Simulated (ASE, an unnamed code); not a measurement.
## Pb(100)/Ir(100) interface (55 atoms): a reference run and its variants

The cell holds 55 atoms: 16 Pb and 39 Ir. Cell: a = 9.844 Å, b = 9.844 Å, c = 21.137 Å, α = 90.0°, β = 90.0°, γ = 90.0°. It derives from Pb and Ir. Fcc Pb(100), 2 repeat layers, 8 surface cells, strained -0.57 and -0.57 %; fcc Ir(100), 3 layers, 13 cells, +0.57 and +0.57 %; outer planes 2.83 Å apart, 12 Å of vacuum above; not relaxed, displaced by a Gaussian of 0.02 Å. Regions: Pb, 16 atoms (16 Pb); Ir, 39 atoms (39 Ir). Vacuum lies along c.

Geometry: as built.

Reference run: Kohn-Sham DFT, PBE, PAW (set soft_2), plane waves (unnamed code), cutoff 420 eV, k-mesh 2×2×1, cold smearing of 0.15 eV.

| Quantity | Value |
| --- | --- |
| r.m.s. force component | 0.3621 eV/Å |
| spacing of highest filled and lowest empty level | 0.0944 eV |
| SCF cycles | 11 |
| time | 2.5 min on 8 threads of Arm Neoverse V1, shared host |

Variants, in no order:
A. cutoff 500 eV
B. scf.occupations.width = 0.3
C. Γ point alone
D. support functions low

Q: Order the variants from the smallest to the largest r.m.s. change of the forces.

A, D, B, C.

```
                       variant  Δ force, r.m.s. (meV/Å)  share of r.m.s. force (%)
              A. cutoff 500 eV                    0.898                      0.248
      D. support functions low                     1.74                      0.481
B. scf.occupations.width = 0.3                     25.3                       6.99
              C. Γ point alone                      166                       46.0
```

The slab bears a dipole and has periodic images along its normal, so a spurious field crosses the vacuum. The electron count is odd and the run has no spin polarisation.

[Logs are printed without paths, hosts, clocks, repeated set-up lines and the standing remarks that a program may print on its own settings, such as how far it seeks lower states.]

[Hosts, paths, dates, database ids (printed as entryN), source tags and the programs' standing remarks are cut or masked in the printed files.]
